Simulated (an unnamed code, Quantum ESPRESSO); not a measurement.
# Mode couplings of Hf (P6_3/mmc) in a second program, part 3 of 4

Each step names its level of theory.

So far, highest frequency, solved or plainly interpolated (cm⁻¹): step 4 (phonons and couplings with ph.x: Fermi–Dirac smearing of …) 150. The relaxed cell has a = 3.204, c = 5.073 Å (conventional setting).

### 5. Second program, ground state

ph.x needs a tightly converged ground state on the same k mesh; the cell is that of the step before.

This step: DFT PBE, scalar-relativistic, plane waves, PseudoDojo norm-conserving pseudopotentials (Quantum ESPRESSO 7.5).

Contents of pw.in:

```
&control
   calculation = 'scf'
   prefix = 'x'
   outdir = './tmp'
   pseudo_dir = './pseudo'
   tprnfor = .true.
   tstress = .true.
/
&system
   ibrav = 4
   celldm(1) = 6.05538252
   celldm(3) = 1.58303308
   nat = 2
   ntyp = 1
   ecutwfc = 58.0
   ecutrho = 232.0
   occupations = 'smearing'
   smearing = 'fd'
   degauss = 0.00734986
   nbnd = 22
/
&electrons
   conv_thr = 1.0d-11
   mixing_beta = 0.5
/
ATOMIC_SPECIES
 Hf    178.4900  Hf.upf
ATOMIC_POSITIONS crystal
 Hf     0.333333333   0.666666667   0.250000000
 Hf     0.666666667   0.333333333   0.750000000
K_POINTS automatic
 8 8 4 0 0 0
```

Run with:

```sh
> OMP_NUM_THREADS=1 mpirun -n 4 pw.x -nk 4 -in pw.in > pw.x.log
```

The log of the run:

```text
[banner, memory and clock lines left out]
Program PWSCF v.7.5

     G-vector sticks info

     bravais-lattice index     =            4
     lattice parameter (alat)  =       6.0554  a.u.
     unit-cell volume          =     304.4005 (a.u.)^3
     number of atoms/cell      =            2
     number of atomic types    =            1
     number of electrons       =        24.00
     number of Kohn-Sham states=           22
     kinetic-energy cutoff     =      58.0000  Ry
     charge density cutoff     =     232.0000  Ry
     scf convergence threshold =      1.0E-11
     mixing beta               =       0.5000
     number of iterations used =            8  plain     mixing
     Exchange-correlation= PBE
                           (   1   4   3   4   0   0   0)

     celldm(1)=   6.055383  celldm(2)=   0.000000  celldm(3)=   1.583033
     celldm(4)=   0.000000  celldm(5)=   0.000000  celldm(6)=   0.000000

     crystal axes: (cart. coord. in units of alat)
               a(1) = (   1.000000   0.000000   0.000000 )
               a(2) = (  -0.500000   0.866025   0.000000 )
               a(3) = (   0.000000   0.000000   1.583033 )

     reciprocal axes: (cart. coord. in units 2 pi/alat)
               b(1) = (  1.000000  0.577350 -0.000000 )
               b(2) = (  0.000000  1.154701  0.000000 )
               b(3) = (  0.000000 -0.000000  0.631699 )

     PseudoPot. # 1 for Hf read from file:
     ./pseudo/Hf.upf
     Pseudo is Norm-conserving + core correction, Zval = 12.0
     Using radial grid of 1656 points,  8 beta functions with:
                l(1) =   0
                l(2) =   0
                l(3) =   1
                l(4) =   1
                l(5) =   2
                l(6) =   2
                l(7) =   3
                l(8) =   3

     atomic species   valence    mass     pseudopotential
     Hf               12.00   178.49000     Hf( 1.00)

     24 Sym. Ops., with inversion, found (12 have fractional translation)

   Cartesian axes

     site n.     atom                  positions (alat units)
         1        Hf     tau(   1) = (  -0.0000000   0.5773503   0.3957583  )
         2        Hf     tau(   2) = (   0.5000000   0.2886751   1.1872748  )

     number of k points=    30  Fermi-Dirac smearing, width (Ry)=  0.0073
                       cart. coord. in units 2pi/alat
        k(    1) = (   0.0000000   0.0000000   0.0000000), wk =   0.0078125
        k(    2) = (   0.0000000   0.0000000   0.1579247), wk =   0.0156250
        k(    3) = (   0.0000000   0.0000000  -0.3158494), wk =   0.0078125
        k(    4) = (   0.0000000   0.1443376   0.0000000), wk =   0.0468750
        k(    5) = (   0.0000000   0.1443376   0.1579247), wk =   0.0937500
        k(    6) = (   0.0000000   0.1443376  -0.3158494), wk =   0.0468750
        k(    7) = (   0.0000000   0.2886751   0.0000000), wk =   0.0468750
        k(    8) = (   0.0000000   0.2886751   0.1579247), wk =   0.0937500
        k(    9) = (   0.0000000   0.2886751  -0.3158494), wk =   0.0468750
        k(   10) = (   0.0000000   0.4330127   0.0000000), wk =   0.0468750
        k(   11) = (   0.0000000   0.4330127   0.1579247), wk =   0.0937500
        k(   12) = (   0.0000000   0.4330127  -0.3158494), wk =   0.0468750
        k(   13) = (   0.0000000  -0.5773503   0.0000000), wk =   0.0234375
        k(   14) = (   0.0000000  -0.5773503   0.1579247), wk =   0.0468750
        k(   15) = (   0.0000000  -0.5773503  -0.3158494), wk =   0.0234375
        k(   16) = (   0.1250000   0.2165064   0.0000000), wk =   0.0468750
[...]
k(   23) = (   0.1250000   0.5051815   0.1579247), wk =   0.1875000
        k(   24) = (   0.1250000   0.5051815  -0.3158494), wk =   0.0937500
        k(   25) = (   0.2500000   0.4330127   0.0000000), wk =   0.0468750
        k(   26) = (   0.2500000   0.4330127   0.1579247), wk =   0.0937500
        k(   27) = (   0.2500000   0.4330127  -0.3158494), wk =   0.0468750
        k(   28) = (   0.2500000   0.5773503   0.0000000), wk =   0.0468750
        k(   29) = (   0.2500000   0.5773503   0.1579247), wk =   0.0937500
        k(   30) = (   0.2500000   0.5773503  -0.3158494), wk =   0.0468750

     Dense  grid:    18173 G-vectors     FFT dimensions: (  30,  30,  48)

     Initial potential from superposition of free atoms

     starting charge      23.9963, renormalised to      24.0000
     Starting wfcs are   20 randomized atomic wfcs +    2 random wfcs

     Self-consistent Calculation

     iteration #  1     ecut=    58.00 Ry     beta= 0.50
     Davidson diagonalization with overlap
     ethr =  1.00E-02,  avg # of iterations =  4.3

     Threshold (ethr) on eigenvalues was too large:
     Diagonalizing with lowered threshold

     Davidson diagonalization with overlap
     ethr =  1.56E-04,  avg # of iterations =  2.8

     total energy              =    -225.65656540 Ry
     estimated scf accuracy    <       0.04053353 Ry

     iteration #  2     ecut=    58.00 Ry     beta= 0.50
     Davidson diagonalization with overlap
     ethr =  1.69E-04,  avg # of iterations =  1.1

     total energy              =    -225.65761153 Ry
     estimated scf accuracy    <       0.00515846 Ry

     iteration #  3     ecut=    58.00 Ry     beta= 0.50
     Davidson diagonalization with overlap
     ethr =  2.15E-05,  avg # of iterations =  2.9

     total energy              =    -225.65817965 Ry
     estimated scf accuracy    <       0.00020430 Ry

     iteration #  4     ecut=    58.00 Ry     beta= 0.50
     Davidson diagonalization with overlap
     ethr =  8.51E-07,  avg # of iterations =  4.2

     total energy              =    -225.65820490 Ry
     estimated scf accuracy    <       0.00000693 Ry

     iteration #  5     ecut=    58.00 Ry     beta= 0.50
     Davidson diagonalization with overlap
     ethr =  2.89E-08,  avg # of iterations =  2.9

     total energy              =    -225.65820620 Ry
     estimated scf accuracy    <       0.00000429 Ry

     iteration #  6     ecut=    58.00 Ry     beta= 0.50
     Davidson diagonalization with overlap
     ethr =  1.79E-08,  avg # of iterations =  2.0

     total energy              =    -225.65820731 Ry
     estimated scf accuracy    <       0.00000027 Ry

     iteration #  7     ecut=    58.00 Ry     beta= 0.50
     Davidson diagonalization with overlap
     ethr =  1.13E-09,  avg # of iterations =  2.0

     total energy              =    -225.65820735 Ry
     estimated scf accuracy    <          3.7E-09 Ry

     iteration #  8     ecut=    58.00 Ry     beta= 0.50
     Davidson diagonalization with overlap
     ethr =  1.53E-11,  avg # of iterations =  3.0

     total energy              =    -225.65820735 Ry
     estimated scf accuracy    <          3.8E-10 Ry

     iteration #  9     ecut=    58.00 Ry     beta= 0.50
     Davidson diagonalization with overlap
     ethr =  1.57E-12,  avg # of iterations =  2.1

     total energy              =    -225.65820735 Ry
     estimated scf accuracy    <          1.4E-11 Ry

     iteration # 10     ecut=    58.00 Ry     beta= 0.50
     Davidson diagonalization with overlap
     ethr =  1.00E-13,  avg # of iterations =  2.0

     End of self-consistent calculation

          k = 0.0000 0.0000 0.0000 (  2321 PWs)   bands (ev):

   -47.4550 -47.3866 -16.5517 -15.8330 -15.8330 -15.7085 -15.7085 -15.7064
     7.1357  10.8045  15.0872  15.6767  15.6767  15.9481  16.4894  16.4894
    17.1318  17.1318  19.8059  19.8059  23.2827  25.5179

          k = 0.0000 0.0000 0.1579 (  2273 PWs)   bands (ev):

   -47.4450 -47.3967 -16.4349 -15.8377 -15.8149 -15.8149 -15.7269 -15.7269
     7.6902  10.4318  14.5540  15.4806  15.4806  15.4855  16.0956  16.0956
    17.9207  17.9207  19.9147  19.9147  24.9253  25.0788

          k = 0.0000 0.0000-0.3158 (  2280 PWs)   bands (ev):

   -47.4209 -47.4209 -16.1435 -16.1435 -15.7710 -15.7710 -15.7710 -15.7710
     9.0954   9.0954  14.6443  14.6443  15.5686  15.5686  15.5686  15.5686
    19.2662  19.2662  19.2662  19.2662  25.4094  25.4094

          k = 0.0000 0.1443 0.0000 (  2275 PWs)   bands (ev):

   -47.4476 -47.3838 -16.5129 -15.9145 -15.8600 -15.7937 -15.7245 -15.7198
     7.5957  11.2520  14.5290  14.8371  16.0049  16.1170  16.5954  16.6366
    16.7320  16.9060  20.1187  20.8499  23.3570  26.6416

          k = 0.0000 0.1443 0.1579 (  2276 PWs)   bands (ev):

   -47.4383 -47.3932 -16.4118 -15.9055 -15.8832 -15.8397 -15.7564 -15.7406
     8.1258  10.8716  14.0110  14.9248  15.4475  15.8048  15.9916  16.4345
    17.7405  17.8265  20.0585  20.3661  24.9348  26.0329

          k = 0.0000 0.1443-0.3158 (  2264 PWs)   bands (ev):

   -47.4158 -47.4158 -16.1613 -16.1613 -15.8228 -15.8228 -15.7903 -15.7903
     9.4954   9.4954  14.3273  14.3273  15.3835  15.3835  15.8973  15.8973
    19.1712  19.1712  19.3006  19.3006  26.2000  26.2000

          k = 0.0000 0.2887 0.0000 (  2279 PWs)   bands (ev):

   -47.4290 -47.3781 -16.4081 -16.1115 -15.9893 -15.9218 -15.7790 -15.7499
     8.8229  12.1500  13.4514  13.9619  15.2926  15.9713  16.0254  17.3791
    17.6036  18.0718  20.5848  22.7387  22.9558  26.9059

          k = 0.0000 0.2887 0.1579 (  2276 PWs)   bands (ev):

   -47.4216 -47.3856 -16.3706 -16.0948 -16.0271 -15.8970 -15.7989 -15.7754
     9.2498  11.7755  13.2025  14.1200  15.0448  15.7372  16.1509  17.3524
    18.1000  18.1266  20.2431  21.2240  24.0870  27.7454

          k = 0.0000 0.2887-0.3158 (  2262 PWs)   bands (ev):

[...]
19.1868  19.1868  19.4840  19.4840  26.1337  26.1337

          k = 0.0000 0.4330 0.0000 (  2258 PWs)   bands (ev):

[...]
19.2196  19.6551  20.8464  22.4051  24.1727  24.4506

          k = 0.0000 0.4330 0.1579 (  2265 PWs)   bands (ev):

[...]
19.1740  19.4855  20.4920  21.6784  23.1213  25.8485

          k = 0.0000 0.4330-0.3158 (  2270 PWs)   bands (ev):

[...]
19.8937  19.8937  19.9389  19.9389  24.7093  24.7093

          k = 0.0000-0.5774 0.0000 (  2256 PWs)   bands (ev):

[...]
20.8519  20.9186  21.3722  21.6075  22.9105  23.8329

          k = 0.0000-0.5774 0.1579 (  2264 PWs)   bands (ev):

[...]
20.4753  20.7896  20.9654  21.0376  22.8302  23.7922

          k = 0.0000-0.5774-0.3158 (  2268 PWs)   bands (ev):

[...]
20.5475  20.5475  20.6326  20.6326  23.1579  23.1579

          k = 0.1250 0.2165 0.0000 (  2271 PWs)   bands (ev):

[...]
17.0369  17.8835  20.3366  22.3465  23.1404  27.7012

          k = 0.1250 0.2165 0.1579 (  2265 PWs)   bands (ev):

[...]
k = 0.1250 0.2165-0.3158 (  2268 PWs)   bands (ev):

[...]
k = 0.1250 0.3608 0.0000 (  2270 PWs)   bands (ev):

[...]
k = 0.1250 0.3608 0.1579 (  2283 PWs)   bands (ev):

[...]
k = 0.1250 0.3608-0.3158 (  2266 PWs)   bands (ev):

[...]
k = 0.1250 0.5052 0.0000 (  2277 PWs)   bands (ev):

[...]
k = 0.1250 0.5052 0.1579 (  2269 PWs)   bands (ev):

[...]
k = 0.1250 0.5052-0.3158 (  2274 PWs)   bands (ev):

[...]
k = 0.2500 0.4330 0.0000 (  2267 PWs)   bands (ev):

[...]
k = 0.2500 0.4330 0.1579 (  2272 PWs)   bands (ev):

[...]
19.2270  20.5756  21.3775  21.7132  23.1162  23.9949

          k = 0.2500 0.4330-0.3158 (  2264 PWs)   bands (ev):

   -47.3862 -47.3862 -16.3701 -16.3701 -16.0572 -16.0572 -15.8482 -15.8482
    11.8258  11.8258  13.7015  13.7015  14.3722  14.3722  16.6939  16.6939
    20.0707  20.0707  21.3653  21.3653  24.3391  24.3391

          k = 0.2500 0.5774 0.0000 (  2256 PWs)   bands (ev):

   -47.3873 -47.3780 -16.3074 -16.1698 -16.1369 -16.1072 -15.9930 -15.9712
    12.2376  12.3933  12.8058  13.0818  14.8266  15.0301  16.4204  19.4613
    19.8324  20.2803  20.4659  20.6919  22.2890  25.5068

          k = 0.2500 0.5774 0.1579 (  2262 PWs)   bands (ev):

   -47.3859 -47.3793 -16.3480 -16.2840 -16.1933 -16.0263 -15.9457 -15.8814
    12.0304  12.7768  13.0085  13.0821  14.5890  14.6705  16.4518  18.6033
    19.5539  20.1875  21.0518  21.1347  23.7241  24.9817

          k = 0.2500 0.5774-0.3158 (  2268 PWs)   bands (ev):

   -47.3826 -47.3826 -16.3759 -16.3759 -16.1170 -16.1170 -15.8430 -15.8430
    12.2449  12.2449  13.5552  13.5552  14.2282  14.2282  17.0052  17.0052
    19.7358  19.7358  22.4446  22.4446  23.6072  23.6072

     the Fermi energy is    14.4942 ev

!    total energy              =    -225.65820735 Ry
     estimated scf accuracy    <          5.1E-13 Ry
     smearing contrib. (-TS)   =      -0.00367910 Ry
     internal energy E=F+TS    =    -225.65452825 Ry

     The total energy is F=E-TS. E is the sum of the following terms:
     one-electron contribution =     -41.37112166 Ry
     hartree contribution      =      28.48448521 Ry
     xc contribution           =     -56.99915752 Ry
     ewald contribution        =    -155.76873427 Ry

     convergence has been achieved in  10 iterations

     Forces acting on atoms (cartesian axes, Ry/au):

     atom    1 type  1   force =     0.00000000   -0.00000000    0.00000000
     atom    2 type  1   force =    -0.00000000    0.00000000    0.00000000

     Total force =     0.000000     Total SCF correction =     0.000000

     Computing stress (Cartesian axis) and pressure

          total   stress  (Ry/bohr**3)                   (kbar)     P=       -2.28
  -0.00001684   0.00000000   0.00000000           -2.48        0.00        0.00
   0.00000000  -0.00001684   0.00000000            0.00       -2.48        0.00
   0.00000000   0.00000000  -0.00001276            0.00        0.00       -1.88

     XML data file, charge density, pseudopotentials, collected wavefunctions
```

This step gave:

```
pressure : -0.2280 GPa
```

With these potentials, mesh and smearing the cell is at -0.23 GPa.

(Continued in part 4 of 4.)

[Logs are printed without paths, hosts, clocks, repeated set-up lines and the standing remarks that a program may print on its own settings, such as how far it seeks lower states.]

[Hosts, paths, dates, database ids (printed as entryN), source tags and the programs' standing remarks are cut or masked in the printed files.]
